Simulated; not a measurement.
# A GaSb/InP heterostructure: alignment and tunnelling, part 2 of 4

Is the second crystal in GaSb/InP a barrier for electrons, for holes, or both? The lead is GaSb zinc blende(001) and the layer set into it InP zinc blende(001), on a common net of side 4.306 Å (-2.1 % and +2.2 % against typed lattice constants near PBE's). Layer spacings come from each crystal relaxed along the normal on that net, and the joins take bond lengths estimated from both crystals. The first steps treat the bulk crystals alone. r2SCAN has lattice constants of its own, so the true strain differs.

r2SCAN DFT, plane waves, PAW files (the session's first sound run).

So far. Step 3 (The bulk crystal and its band edges, strain 0.0217 …): The searched edges give 0.674 eV, as on the mesh.

### 4. Relaxing along the normal, strain -0.021, crystal GaSb zinc blende(001)

System of this step: GaSb. The structure is tetragonal, space group I-4m2 (No. 119). The conventional cell has a = 4.306 Å, b = 4.306 Å, c = 6.311 Å, α = 90.00°, β = 90.00°, γ = 90.00°. Ga has 4 Sb at 2.67 Å nearest. Sb has 4 Ga at 2.67 Å nearest. Farther neighbours are not listed.

The crystal is held to the common net and relaxed along the normal.

Contents of input.yaml:

```yaml
crystal:
  lattice:
    - [4.306, 0.0, 0.0]
    - [0.0, 4.306, 0.0]
    - [0.0, 0.0, 6.3112774803]
  atoms:
    - { symbol: Ga, position: [0.0, 0.0, 0.0] }
    - { symbol: Sb, position: [0.5, 0.0, 0.25] }
    - { symbol: Ga, position: [0.5, 0.5, 0.5] }
    - { symbol: Sb, position: [0.0, 0.5, 0.75] }
kpoints:
  mp_grid: { grid: [6, 6, 4] }
scf:
  occupations: { method: fixed }
  max_iter: 120
hamiltonian:
  xc: r2scan
output: {}
relax:
  f_tol: 0.01
  max_steps: 40
  cell: { fix: [a, b, angles] }
```

Started as:

```console
dft run input.yaml --threads 4 --pin off --max-ram 10240MiB --backend cpu --events-out ev --progress --plain --runs-dir out
```

Numbers of over 12 decimals in the logs are rounded to 6 here.

The log of the run:

```text
[...]
Crystal: 4 atoms, lattice volume = 117.021 Å³
Basis set: ecut = 500 eV, 2935 PW (Γ), exchange–correlation on 128×128×192 points (64 copies of the dense FFT grid, shifted against one another)
Bands: 34, of which v1, the nominal top of the filled ones, is band 28 counted from 1 (27 counted from 0)
Symmetry: 16 space group operations
[...]
k-points: 30 of 144 (time reversal used)
[...]
SCF iter   1: F=—  HF=-20579.674894 eV  |F-HF|=—  |Δ(HF+E_count)|=         —  Δρ=7.79e-3  dr2=2.92e-2  dr2_τ=5.95e-3  ethr=1.77e-3  ⟨swp⟩=4.8  Hψ=3504  notcnv=0  defer=107
[...]
SCF iter   7: F=-20579.688632 eV  HF=-20579.688632 eV  |F-HF|=1.21e-9  |Δ(HF+E_count)|=   1.13e-7  Δρ=2.93e-6  dr2=8.14e-9  dr2_τ=1.84e-10  ethr=1.79e-10  ⟨swp⟩=4.8  Hψ=3466  notcnv=0
SCF 1 converged in 7 iterations: F = -20579.688632 eV  dr2 = 8.14e-9
[...]
relax step   1: F+E_penalty+E_count = -20579.68863234 eV  Δ(F+E_penalty+E_count) = +0.000e0 eV  max|allowed force component| = 4.857e-17 eV/Å  Δτ_max = 0.0000 Å  P = -0.793 GPa  Ω = 117.021 Å³  fix = [a, b, alpha, beta, gamma]  reactions: a -0.098, b -0.098 GPa  (7 SCF iters, dr2 threshold 1.00e-7 eV, accepted)
Crystal: 4 atoms, lattice volume = 112.886 Å³
Basis set: ecut = 500 eV, 2887 PW (Γ), exchange–correlation on 128×128×192 points (64 copies of the dense FFT grid, shifted against one another)
[...]
SCF iter   6: F=-20579.704491 eV  HF=-20579.704491 eV  |F-HF|=4.24e-8  |Δ(HF+E_count)|=   3.94e-6  Δρ=7.99e-6  dr2=6.21e-8  dr2_τ=2.21e-9  ethr=7.14e-10  ⟨swp⟩=4.0  Hψ=4748  notcnv=0
SCF 2 converged in 6 iterations: F = -20579.704491 eV  dr2 = 6.21e-8
relax step   2: F+E_penalty+E_count = -20579.70449097 eV  Δ(F+E_penalty+E_count) = -1.586e-2 eV  max|allowed force component| = 1.197e-16 eV/Å  Δτ_max = 0.0000 Å  P = +1.183 GPa  Ω = 112.886 Å³  energy of the carried Pulay correction = +7.792e-4 eV  fix = [a, b, alpha, beta, gamma]  reactions: a +1.241, b +1.241 GPa  (6 SCF iters, dr2 threshold 4.00e-7 eV, accepted)
Crystal: 4 atoms, lattice volume = 114.244 Å³
Basis set: ecut = 500 eV, 2895 PW (Γ), exchange–correlation on 128×128×192 points (64 copies of the dense FFT grid, shifted against one another)
[...]
SCF iter   6: F=-20579.708580 eV  HF=-20579.708580 eV  |F-HF|=7.40e-9  |Δ(HF+E_count)|=   4.19e-7  Δρ=3.61e-6  dr2=1.45e-8  dr2_τ=3.26e-10  ethr=7.14e-10  ⟨swp⟩=4.7  Hψ=3416  notcnv=0
SCF 3 converged in 6 iterations: F = -20579.708580 eV  dr2 = 1.45e-8
relax step   3: F+E_penalty+E_count = -20579.70857974 eV  Δ(F+E_penalty+E_count) = -4.089e-3 eV  max|allowed force component| = 9.107e-17 eV/Å  Δτ_max = 0.0000 Å  P = +0.492 GPa  Ω = 114.244 Å³  energy of the carried Pulay correction = +5.203e-4 eV  fix = [a, b, alpha, beta, gamma]  reactions: a +0.755, b +0.755 GPa  (6 SCF iters, dr2 threshold 4.00e-7 eV, accepted)
Basis set: ecut = 500 eV, 2895 PW (Γ), exchange–correlation on 128×128×180 points (64 copies of the dense FFT grid, shifted against one another)
[...]
SCF iter   6: F=-20579.708142 eV  HF=-20579.708142 eV  |F-HF|=0.00e0  |Δ(HF+E_count)|=  1.16e-10  Δρ=7.10e-8  dr2=4.78e-12  dr2_τ=1.66e-13  ethr=1.00e-12  ⟨swp⟩=4.9  Hψ=3427  notcnv=0
SCF 4 converged in 6 iterations: F = -20579.708142 eV  dr2 = 4.78e-12
relax step   4: F+E_penalty+E_count = -20579.70814209 eV  Δ(F+E_penalty+E_count) = +4.376e-4 eV  max|allowed force component| = 8.240e-17 eV/Å  Δτ_max = 0.0000 Å  P = +0.488 GPa  Ω = 114.244 Å³  fix = [a, b, alpha, beta, gamma]  reactions: a +0.753, b +0.753 GPa  stress off target by 4.25e-2 GPa on what of the cell is left free  SCF on the basis re-selected at this cell (its energy is not comparable with the rows above)  (6 SCF iters)
[...]
SCF converged after 6 iterations
Free energy (F): -20579.708142 eV
[...]
Internal energy: -20579.708142 eV  (E = F + TS)
E sigma→0 (E₀):  -20579.708142 eV
Fermi energy:    7.574637 eV
[...]
--- Stress (GPa, compression-positive) ---
        0.753100      -0.000000      -0.000000
       -0.000000       0.753100       0.000000
       -0.000000       0.000000      -0.042480
  P = ⅓ Tr σ = 0.4879 GPa (4.879 kbar)
--- Relaxed structure (3 steps of the walk, 3 accepted, 1 SCFs on fresh bases) ---
[...]
cell:  # Å, volume = 114.2441 Å³
    - [4.306, 0.0, 0]
    - [0.0, 4.306, 0]
    - [0, 0, 6.161491]
  atoms:
    - { symbol: Ga, position: [0, 0, 0] }
    - { symbol: Sb, position: [0.5, 0, 0.25] }
    - { symbol: Ga, position: [0.5, 0.5, 0.5] }
    - { symbol: Sb, position: [0, 0.5, 0.75] }
```

It took 16 s on 4 threads of Arm Neoverse V2, shared host; peak memory 0.61 GiB; 64 s of CPU time.

Relaxation path:

| step | energy less that of the first step (eV) | largest force component (eV/Å) | pressure (GPa) | volume (Å³) |
| --- | --- | --- | --- | --- |
| 1 | 0.0000 | 0.0000 | -0.79 | 117.02 |
| 2 | -0.0159 | 0.0000 | 1.18 | 112.89 |
| 3 | -0.0199 | 0.0000 | 0.49 | 114.24 |
| 4* | -0.0195 | 0.0000 | 0.49 | 114.24 |

Relaxation steps marked * repeat the geometry before them on a plane-wave basis chosen anew for their cell, so energy and pressure can jump there.

Forces are held to the 16 operations that the run works with; a distortion that breaks them can't arise in this run.

| conventional cell, symmetrised | before | after | change |
| --- | --- | --- | --- |
| a (Å) | 4.306 | 4.306 | +0.0 % |
| b (Å) | 4.306 | 4.306 | +0.0 % |
| c (Å) | 6.311 | 6.161 | -2.4 % |
| volume (Å³/atom) | 29.26 | 28.56 | -2.4 % |

Final coordinates:

```cif
data_structure
_symmetry_space_group_name_H-M 'P 1'
_symmetry_Int_Tables_number 1
_cell_length_a 4.3060
_cell_length_b 4.3060
_cell_length_c 6.1615
_cell_angle_alpha 90.000
_cell_angle_beta 90.000
_cell_angle_gamma 90.000
_cell_volume 114.24
loop_
_atom_site_label
_atom_site_type_symbol
_atom_site_fract_x
_atom_site_fract_y
_atom_site_fract_z
_atom_site_occupancy
Ga1 Ga 0.00000 0.00000 0.00000 1
Sb2 Sb 0.50000 0.00000 0.25000 1
Ga3 Ga 0.50000 0.50000 0.50000 1
Sb4 Sb 0.00000 0.50000 0.75000 1
```

This step gave:

```yaml
free_energy: -20579.7081 eV
fermi_energy: 7.575 eV
pressure: 0.4879 GPa
```

### 5. The bulk crystal and its band edges, strain -0.021, crystal GaSb zinc blende(001)

The band edges of the next crystal.

Changes to input.yaml since step 4:

```diff
@@ -4,3 +4,3 @@
     - [0.0, 4.306, 0.0]
-    - [0.0, 0.0, 6.3112774803]
+    - [0.0, 0.0, 6.1614906843]
   atoms:
@@ -12,2 +12,3 @@
   mp_grid: { grid: [6, 6, 4] }
+  band_path: { path: [VBM, CBM], npoints: 24 }
 scf:
@@ -17,6 +18,7 @@
   xc: r2scan
-output: {}
-relax:
-  f_tol: 0.01
-  max_steps: 40
-  cell: { fix: [a, b, angles] }
+output:
+  eigenvalues: true
+checkpoint:
+  write: GaSb.run
+  compress: false
+  write_wavefunctions: false
```

The log of the run:

```text
[...]
Crystal: 4 atoms, lattice volume = 114.244 Å³
Basis set: ecut = 500 eV, 2895 PW (Γ), exchange–correlation on 128×128×180 points (64 copies of the dense FFT grid, shifted against one another)
Bands: 34, of which v1, the nominal top of the filled ones, is band 28 counted from 1 (27 counted from 0)
Symmetry: 16 space group operations
[...]
k-points: 30 of 144 (time reversal used)
[...]
SCF iter   1: F=—  HF=-20579.692259 eV  |F-HF|=—  |Δ(HF+E_count)|=         —  Δρ=7.79e-3  dr2=2.93e-2  dr2_τ=6.57e-3  ethr=1.77e-3  ⟨swp⟩=4.7  Hψ=3556  notcnv=0  defer=107
[...]
SCF iter   7: F=-20579.708142 eV  HF=-20579.708142 eV  |F-HF|=1.21e-9  |Δ(HF+E_count)|=   9.10e-8  Δρ=2.95e-6  dr2=8.04e-9  dr2_τ=1.88e-10  ethr=1.79e-10  ⟨swp⟩=9.3  Hψ=3725  notcnv=0
SCF 1 converged in 7 iterations: F = -20579.708142 eV  dr2 = 8.04e-9
[...]
SCF converged after 7 iterations
Free energy (F): -20579.708142 eV
[...]
Internal energy: -20579.708142 eV  (E = F + TS)
E sigma→0 (E₀):  -20579.708142 eV
Fermi energy:    7.574660 eV
[...]
--- Band table (eV; the first three rows and the last of 30) ---
  k-point 0: bands = [... 24 lower, 4.8999, 7.5019, 7.5747, 7.5747, 8.0318, 8.7450, 9.0904, 10.5286, ... 2 higher]
  k-point 1: bands = [... 24 lower, 5.1438, 5.5348, 6.8705, 6.8705, 8.7250, 9.5326, 9.6485, 10.3396, ... 2 higher]
  k-point 2: bands = [... 24 lower, 5.8457, 5.8457, 5.8457, 5.8457, 9.0869, 9.0869, 10.5982, 10.5982, ... 2 higher]
  k-point 29: bands = [... 24 lower, 4.0643, 4.0643, 4.2979, 4.2979, 11.4933, 11.4933, 12.1087, 12.1087, ... 2 higher]
```

Elapsed: 17 s, on 4 threads; peak memory 0.58 GiB.

This step gave:

```
gap on the k-mesh : 0.4571 eV
gap on path       : 0.4571 eV, by band count; negative where bands overlap
```

Levels at VBM (eV): -7.10, -2.67, -2.67, -0.07, 0.00, 0.00, 0.46, 1.17, 1.52, 2.95, 2.95, 3.00.

The searched edges give 0.457 eV, as on the mesh.

### 6. T(E) of the stack, stack GaSb 12 / InP 2, barrier thickness 2.38 Å

This step: r2SCAN DFT, plane waves, PAW files; ballistic transmission by layer matching, the first crystal as both leads.

System of this step: GaSb (12) / InP (2). The cell holds 14 atoms: 6 Ga, 6 Sb, 1 In and 1 P. Its edges and angles: a = 4.306 Å, b = 4.306 Å, c = 21.444 Å, α = 84.2°, β = 84.2°, γ = 90.0°. Regions: 0: GaSb, 12 atoms (6 Ga and 6 Sb); 1: InP, 2 atoms (1 In and 1 P). The structure's axis is c.

The layer is set into the first crystal, whose middle serves as both leads. T(E) is solved over a window about the lead's gap, at the wavevectors (0, 0).

Contents of input.yaml:

```yaml
crystal:
  lattice:
    - [4.306, 0.0, 0.0]
    - [0.0, 4.306, 0.0]
    - [2.153, 2.153, 21.2266759271]
  atoms:
    - { symbol: Ga, position: [0.0, 0.0, 0.0] }
    - { symbol: Sb, position: [0.4637161118, -0.0362838882, 0.0725677763] }
    - { symbol: Ga, position: [0.4274322237, 0.4274322237, 0.1451355527] }
    - { symbol: Sb, position: [-0.1088516645, 0.3911483355, 0.217703329] }
    - { symbol: Ga, position: [-0.1451355527, -0.1451355527, 0.2902711054] }
    - { symbol: Sb, position: [0.3185805592, -0.1814194408, 0.3628388817] }
    - { symbol: Ga, position: [0.282296671, 0.282296671, 0.435406658] }
    - { symbol: Sb, position: [-0.2539872172, 0.2460127828, 0.5079744344] }
    - { symbol: Ga, position: [-0.2902711054, -0.2902711054, 0.5805422107] }
    - { symbol: Sb, position: [0.1734450065, -0.3265549935, 0.653109987] }
    - { symbol: Ga, position: [0.1371611183, 0.1371611183, 0.7256777634] }
    - { symbol: Sb, position: [-0.3991227699, 0.1008772301, 0.7982455397] }
    - { symbol: In, position: [-0.4439864443, -0.4439864443, 0.8879728885] }
    - { symbol: P, position: [0.0224509479, -0.4775490521, 0.9550981042] }
kpoints:
  mp_grid: { grid: [6, 6, 1] }
scf:
  occupations: { method: fermi_dirac, width: 0.02585 }
  max_iter: 120
hamiltonian:
  xc: r2scan
output:
  eigenvalues: true
  transmission:
    leads: [[5, 7]]
    kpoints: [[0.0, 0.0]]
    e_range: [-1.73, 2.27]
    de: 0.05
  write_potential: true
  write_density: true
  volumetric_format: npy
```

The log of the run:

```text
Warning: crystal.symmetry: narrowed to the stabiliser of the k-point mesh — unitary ops 4 → 1; excluded 3 operations that carry a point of the 6×6×1 mesh (shift [0, 0, 0]) off the mesh (the run samples exactly the mesh kpoints.mp_grid names, as under crystal.symmetry.detect: false, and its converged state has the mesh's symmetry, not the crystal's; ε∞, the Born charges and the force constants of a linear response (`dielectric:` by the response, `phonons.method: dfpt`) are averaged over those of the crystal's operations that the state keeps within a tolerance, where `mesh_tensors`, `unaveraged_element` or `gamma_mean_max_change_ev_ang2` stands beside them; [rest of the remark cut]
[...]
Crystal: 14 atoms, lattice volume = 393.577 Å³
Basis set: ecut = 500 eV, 9933 PW (Γ), exchange–correlation on 128×128×640 points (64 copies of the dense FFT grid, shifted against one another)
Bands: 112, of which v1, the nominal top of the filled ones, is band 93 counted from 1 (92 counted from 0)
Symmetry: 1 space group operations
k-points: 20 of 36 (time reversal used)
[...]
SCF iter   1: F=—  HF=-68110.359530 eV  |F-HF|=—  |Δ(HF+E_count)|=         —  Δρ=7.92e-3  dr2=2.18e-1  dr2_τ=2.87e-2  ethr=1.77e-3  ⟨swp⟩=6.3  Hψ=8576  notcnv=0  defer=73
[...]
SCF iter   9: F=-68110.401243 eV  HF=-68110.401243 eV  |F-HF|=9.81e-9  |Δ(HF+E_count)|=   3.58e-8  Δρ=3.12e-6  dr2=5.59e-8  dr2_τ=1.01e-9  ethr=5.38e-11  ⟨swp⟩=10.3  Hψ=12124  notcnv=0
SCF 1 converged in 9 iterations: F = -68110.401243 eV  dr2 = 5.59e-8
[...]
transmission: 5 of 30 steps passed
transmission: 13 of 30 steps passed
[...]
transmission: 30 of 30 steps passed
SCF converged after 9 iterations
Free energy (F): -68110.401243 eV
[...]
Internal energy: -68110.397950 eV  (E = F + TS)
E sigma→0 (E₀):  -68110.399596 eV
Entropy (-TS):   -0.003293 eV (-0.235 meV/atom)
Fermi energy:    7.630118 eV
[...]
--- Band table (eV; the first three rows and the last of 20) ---
  k-point 0: bands = [... 89 lower, 6.9907, 7.1923, 7.5188, 7.6357, 7.6937, 8.1394, 8.6837, 8.8042, ... 15 higher]
  k-point 1: bands = [... 89 lower, 6.7430, 6.8547, 6.9445, 7.3760, 8.7206, 8.8348, 9.0747, 9.1437, ... 15 higher]
  k-point 2: bands = [... 89 lower, 6.5122, 6.5134, 6.7428, 6.9382, 8.3526, 8.7537, 9.0368, 9.3947, ... 15 higher]
  k-point 19: bands = [... 89 lower, 4.6791, 4.6879, 4.8822, 4.9646, 8.6810, 8.7980, 9.0141, 9.2213, ... 15 higher]
--- Transmission ---
  basis      : 193 plane waves across, 30 finite elements along
  points     : 1, as listed
  energies   : 81 from -1.730000 to 2.270000 eV about the Fermi level, 0.050000 eV apart; the leads are filled to 0.000000 eV, and channels, transmission and decay are at 0.020000 eV
  crystal 0  : Ga1Sb1, at the sites [5, 7], period 3.0807 Å, over 18.48 Å; its Hamiltonian steps by up to 33.8 meV: too much for a lead, lay more layers or, if its atoms are ordered, name the step of that order
    offset         : up to 0.0000 Å between an atom of the period and one for which it stands
    channels       : 0.000000e0 a spin
    conductance    : none, the energies end too early or step too widely for 300 K: set another output.transmission.e_range or a lower de, or, where they end at an eighth of basis.ecutwfc, a higher one
    slowest decay  : 0.0294 /Å at (0.0000, 0.0000)
  junction   : crystal 0 to crystal 0, 9.17 to 27.32 Å
    transmission   : 0.000000e0 a spin
[...]
```

It took 63 s on 4 threads; peak memory 2.4 GiB.

This step gave:

| Property | Result |
| --- | --- |
| free energy | -68110.4012 eV |
| Fermi energy | 7.630 eV |
| potential step in the lower lead | 33.8 meV |
| slowest decay in the lead, at its filling level | 0.0294 Å⁻¹ |

One spin. The transmission, mean over the listed wavevectors by energy, zero at the Fermi level:

| energy (eV) | transmission, mean over the listed wavevectors |
| --- | --- |
| -1.580 | 1.43 |
| -1.380 | 1.50 |
| -1.180 | 1.56 |
| -0.980 | 1.62 |
| -0.780 | 1.68 |
| -0.580 | 1.70 |
| -0.380 | 1.65 |
| -0.180 | 1.10 |
| 0.020 | 0 |
| 0.220 | 0 |
| 0.420 | 0.402 |
| 0.620 | 0.980 |
| 0.670 | 0.994 |
| 0.820 | 0.838 |
| 1.020 | 0.0252 |
| 1.170 | 0.805 |
| 1.220 | 0.777 |
| 1.420 | 0.412 |
| 1.620 | 0.822 |
| 1.670 | 0.830 |
| 1.820 | 0.707 |
| 2.020 | 0.928 |
| 2.070 | 0.933 |
| 2.220 | 0.0360 |

Lower lead, k parallel (0, 0); values up to 1.5 1/Å, a degenerate pair printed once or twice; energies at which all values exceed this have no row. The Im kz of the slowest decaying states by energy, zero at the Fermi level:

```csv
energy (eV),decay 1 (Å⁻¹),decay 2 (Å⁻¹),decay 3 (Å⁻¹),decay 4 (Å⁻¹)
-1.580,0.789,1.44,1.44,-
-1.380,0.758,1.42,1.42,-
-1.180,0.727,1.41,1.41,-
-0.980,0.694,1.39,1.39,-
-0.780,0.660,1.38,1.38,-
-0.580,0.624,1.37,1.37,-
-0.380,0.585,1.35,1.35,-
-0.180,0.544,1.34,1.34,-
0.020,0.0294,0.0854,0.0860,0.499
0.220,0.0273,0.134,0.135,0.450
0.420,0.163,0.163,0.394,1.30
0.620,0.182,0.182,0.327,1.28
0.820,0.194,0.195,0.241,1.27
1.020,0.0682,0.202,0.202,1.25
1.220,0.101,0.205,0.205,1.23
1.420,0.0130,0.204,0.204,1.22
1.620,0.200,0.200,1.20,1.20
1.820,0.192,0.192,1.19,1.19
2.020,0.0628,0.180,0.180,1.17
2.220,0.0821,0.163,0.163,1.15
```

Lower lead, k parallel (0, 0). Re kz of states that move upwards against energy, zero at the Fermi level:

```csv
energy (eV),channel 1 (Å⁻¹),channel 2 (Å⁻¹),channel 3 (Å⁻¹)
-1.580,-0.444,-0.444,-0.190
-1.380,-0.394,-0.393,-0.167
-1.180,-0.345,-0.345,-0.143
-0.980,-0.298,-0.297,-0.120
-0.780,-0.250,-0.250,-0.0961
-0.580,-0.201,-0.201,-0.0717
-0.380,-0.147,-0.147,-0.0457
-0.180,-0.0766,-0.0759,-0.00917
0.020,-,-,-
0.220,-,-,-
0.420,0.0216,-,-
0.620,0.0531,-,-
0.820,0.0798,-,-
1.020,0.106,-,-
1.220,-0.613,0.133,-
1.420,-0.509,0.161,-
1.620,-0.882,-0.424,0.193
1.820,-0.812,-0.338,0.237
2.020,-0.754,-,-
2.220,-0.701,-,-
```

At the listed wavevectors the lead's channels close after -0.13 eV and open again at +0.37 eV (grid energies). At +0.57 eV, 0.2 eV over the upper of these grid energies, the mean transmission is 0.93, and at -0.33 eV it is 1.6. In the worse lead the potential repeats within 34 meV, which the program flags as too much for a lead, so the lead is short or a field runs through it.

(Continued in part 3 of 4.)

[Logs are printed without paths, hosts, clocks, repeated set-up lines and the standing remarks that a program may print on its own settings, such as how far it seeks lower states.]

[Hosts, paths, dates, database ids (printed as entryN), source tags and the programs' standing remarks are cut or masked in the printed files.]
